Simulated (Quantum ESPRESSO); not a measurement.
# Dipole at the next field: 2H-YI2, 1 layer

How the rows were computed: Quantum ESPRESSO 7.5, PBE, GBRV ultrasoft; sawtooth field along the normal with dipole correction, ions clamped, threshold 1e-9 Ry; cell area 14.736 Å².

| field (V/Å) | dipole (e Å a cell) |
| --- | --- |
| 0 | 0.00002 |
| 0.1 | 0.04818 |
| 0.2 | 0.09619 |

To predict: What is the dipole at 0.3 V/Å, and what electrostatic thickness 4πα/A follows from the rows?

**Fit.** The slope is (0.09619 − (0.00002))/0.2 = 0.4808 e Å²/V, so 4πα/A = 180.95 × 0.4808/14.736 = 5.90 Å. Linear response gives p = 0.00002 + 0.4808 × (0.3) = 0.14427 e Å; a parabola through the three rows gives 0.14405.

**The withheld run.** p = 0.14436 e Å. The line misses by 0.1 % of the induced dipole and the parabola by 0.2 %. The response is linear over this range.

**Limits.** Electrons alone respond; local and semilocal functionals tend to overscreen.

Measured cost of this study's runs, whether or not they are used above (Quantum ESPRESSO's pw.x, SCF, PBE, YI2, 3 atoms, k-mesh 6×6×1, cutoff 40 Ry): 4 runs, 16 to 21 s each, on 4 MPI ranks of Intel Xeon Platinum 8375C at 2.90GHz (Ice Lake), shared host.
